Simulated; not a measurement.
# Simulated STM of Rh(310), part 2 of 2

Aim: Tersoff-Hamann images and vacuum spectra of Rh(310).

Plane-wave DFT, PBE-D3(BJ), built-in PAW (the session's first sound run).

So far, work function, upper face (eV): step 2 (relaxation) 4.74; step 3 (images and spectra) 4.75.

## 5. A changed input: basis.xc_grid = 1

Another changed input: it repeats the earlier run that gave the images with basis.xc_grid to 1; its output block differs too.

The input, input.yaml:

```yaml
crystal:
  lattice:
    - [3.8, 0.0, 0.0]
    - [0.0, 6.00832755, 0.0]
    - [0.0, 0.0, 25.411658576]
  atoms:
    - { symbol: Rh, position: [0.5, 0.9, 0.3344921377] }
    - { symbol: Rh, position: [0.0, 0.2, 0.358136118] }
    - { symbol: Rh, position: [0.5, 0.5, 0.3817800984] }
    - { symbol: Rh, position: [0.0, 0.8, 0.4054240787] }
    - { symbol: Rh, position: [0.5, 0.1, 0.429068059] }
    - { symbol: Rh, position: [0.0, 0.4018748708, 0.4512977796] }
    - { symbol: Rh, position: [0.5, 0.6983015997, 0.4757330036] }
    - { symbol: Rh, position: [0.0, -0.0012622515, 0.4994767101] }
    - { symbol: Rh, position: [0.5, 0.2976838195, 0.5227676926] }
    - { symbol: Rh, position: [0.0, 0.592582387, 0.5464153634] }
    - { symbol: Rh, position: [0.5, 0.8938054369, 0.5695151418] }
    - { symbol: Rh, position: [0.0, 0.1993717392, 0.5947151685] }
    - { symbol: Rh, position: [0.5, 0.4987952358, 0.61748457] }
    - { symbol: Rh, position: [0.0, 0.7989507051, 0.6381047174] }
    - { symbol: Rh, position: [0.5, 0.0955438211, 0.659763162] }
kpoints:
  mp_grid: { grid: [16, 10, 1] }
hamiltonian:
  xc: pbe
  dispersion: d3bj
scf:
  occupations: { method: fermi_dirac, width: 0.05 }
  convergence: { dr2_threshold: 1.0e-09 }
  n_extra_bands: 30
efield:
  axis: 3
  dipole_correction: true
  ramp_position: 0.97
  ramp_width: 0.06
output:
  band_densities: [{ e_range: [-0.4, 0] }, { e_range: [0, 0.4] }]
  write_potential: true
  write_density: true
  volumetric_format: npy
basis:
  xc_grid: 1
```

Started as:

```console
$ dft run input.yaml --threads 4 --pin off --max-ram 6144MiB --backend cpu --events-out ev --progress --plain --runs-dir out
```

Wall time 3.3 min (4 threads of AMD EPYC 7B13 (Zen 3), shared host); peak memory 5.6 GiB.

Tip height over the top atom over a1 and a2. Constant current at the density 1.040e-04 e/Å^3, sample bias -0.4 V.

Ten even steps from '_' (2.46 Å) to '@' (3.31 Å):
```
####%%%%%%%%%%%%@@@@@@@@@@@@@@@@@@@@@@@@%%%%%%%%%%%%##
########%%%%%%%%%%%%%%@@@@@@@@@@@@%%%%%%%%%%%%%%######
################%%%%%%%%%%%%%%%%%%%%%%%%##############
************################################**********
******************************************************
++++++++++++++++++====================++++++++++++++++
================------------------------==============
--------------::::::::::::::::::::::::::::------------
::::::::::::::::........................::::::::::::::
......................................................
__________________....................________________
________________........................______________
____________......::::::::::::::::::::......__________
______......::::::--------------------::::::......____
....::::::------==========++++==========------::::::..
--------======++++++++************++++++++======------
========++++++******################******++++++======
++++++********######%%%%%%%%%%%%%%%%######********++++
********######%%%%%%%%%%@@@@@@@@%%%%%%%%%%######******
##########%%%%%%%%@@@@@@@@@@@@@@@@@@@@%%%%%%%%########
######%%%%%%%%@@@@@@@@@@@@@@@@@@@@@@@@@@@@%%%%%%%%####
####%%%%%%%%%%@@@@@@@@@@@@@@@@@@@@@@@@@@@@%%%%%%%%%%##
####%%%%%%%%%%@@@@@@@@@@@@@@@@@@@@@@@@@@@@%%%%%%%%%%##
```
Columns: a1 from 0 to 0.963; rows upwards: a2 from 0 to 0.978.

Tip height over the top atom over a1 and a2. Constant current at the density 8.429e-05 e/Å^3, sample bias +0.4 V.

Ten even steps from '0' (2.50 Å) to '9' (3.32 Å):
```
777778888899999999888887777
777777778888888888887777777
666666777777777777777766666
666666666666666666666666666
555555555555555555555555555
444444444443333334444444444
444433333222222222233333444
333332222111111111122223333
222221111000000000011112222
111111000000000000000011111
000000000000000000000000000
000000000011111111000000000
000001111222222222211110000
111122233333444433333222111
222333444555555555544433322
334445556666677666665554443
455556667777888877776665555
556667778888888888887776665
666777888999999999988877766
777778889999999999998887777
777788899999999999999888777
777788889999999999998888777
777778888999999999988887777
```
Columns: a1 from 0 to 0.963; rows upwards: a2 from 0 to 0.978.

```
                                    quantity   this run  earlier run  difference
              work function, upper face (eV)      4.750        4.750     3.1e-11
              work function, lower face (eV)      4.693        4.693     3.4e-11
               dipole along the normal (e·Å)  -0.007145    -0.007145     3.2e-13
              decay constant at -0.4 V (Å⁻¹)      1.212        1.212    -6.0e-11
corrugation at -0.4 V, setpoint from 3 Å (Å)     0.8598       0.8598    -1.5e-11
              decay constant at +0.4 V (Å⁻¹)      1.172        1.172     -3.9e-7
corrugation at +0.4 V, setpoint from 3 Å (Å)     0.8201       0.8201      1.2e-7
```

Nothing in the table moves by 0.01 in its unit (for the dipole 0.5 % and 5e-5 e·Å).

## 6. What came out

```yaml
work_function: 4.75 eV
filled_states_sample_bias_minus_0p05_v_setpoint_the_mean_density_at_3_a: corrugation 0.82 Å, highest over Rh
filled_states_sample_bias_minus_0p05_v_setpoint_the_mean_density_at_4p5_a: corrugation 0.49 Å, highest over Rh
filled_states_sample_bias_minus_0p4_v_setpoint_the_mean_density_at_3_a: corrugation 0.86 Å, highest over Rh
filled_states_sample_bias_minus_0p4_v_setpoint_the_mean_density_at_4p5_a: corrugation 0.51 Å, highest over Rh
filled_states_sample_bias_minus_1p2_v_setpoint_the_mean_density_at_3_a: corrugation 0.74 Å, highest over Rh
filled_states_sample_bias_minus_1p2_v_setpoint_the_mean_density_at_4p5_a: corrugation 0.44 Å, highest over Rh
empty_states_sample_bias_plus_0p05_v_setpoint_the_mean_density_at_3_a: corrugation 0.77 Å, highest over Rh
empty_states_sample_bias_plus_0p05_v_setpoint_the_mean_density_at_4p5_a: corrugation 0.46 Å, highest over Rh
empty_states_sample_bias_plus_0p4_v_setpoint_the_mean_density_at_3_a: corrugation 0.82 Å, highest over Rh
empty_states_sample_bias_plus_0p4_v_setpoint_the_mean_density_at_4p5_a: corrugation 0.48 Å, highest over Rh
empty_states_sample_bias_plus_1p2_v_setpoint_the_mean_density_at_3_a: corrugation 0.77 Å, highest over Rh
empty_states_sample_bias_plus_1p2_v_setpoint_the_mean_density_at_4p5_a: corrugation 0.43 Å, highest over Rh
```

**Reading.** The bright spots lie over Rh in the filled states and over Rh in the empty states, with corrugations from 0.43 to 0.86 Å. Between 3 and 5 Å the density falls as exp(−2κz) with κ from 1.07 to 1.23 Å⁻¹, so the current drops by a factor of 8.5 to 12 per ångström. On this stepped face the corrugation is mostly the profile of the step. Windows of 0.1 eV or less hold few states of the mesh, so their images are sensitive to sampling. The Tersoff-Hamann model takes an s-wave tip and leaves out forces between tip and sample. The in-plane cell was held at the value typed in, not relaxed. Spin-orbit coupling is left out, which matters for the bands of elements this heavy.

[Logs are printed without paths, hosts, clocks, repeated set-up lines and the standing remarks that a program may print on its own settings, such as how far it seeks lower states.]

[Hosts, paths, dates, database ids (printed as entryN), source tags and the programs' standing remarks are cut or masked in the printed files.]
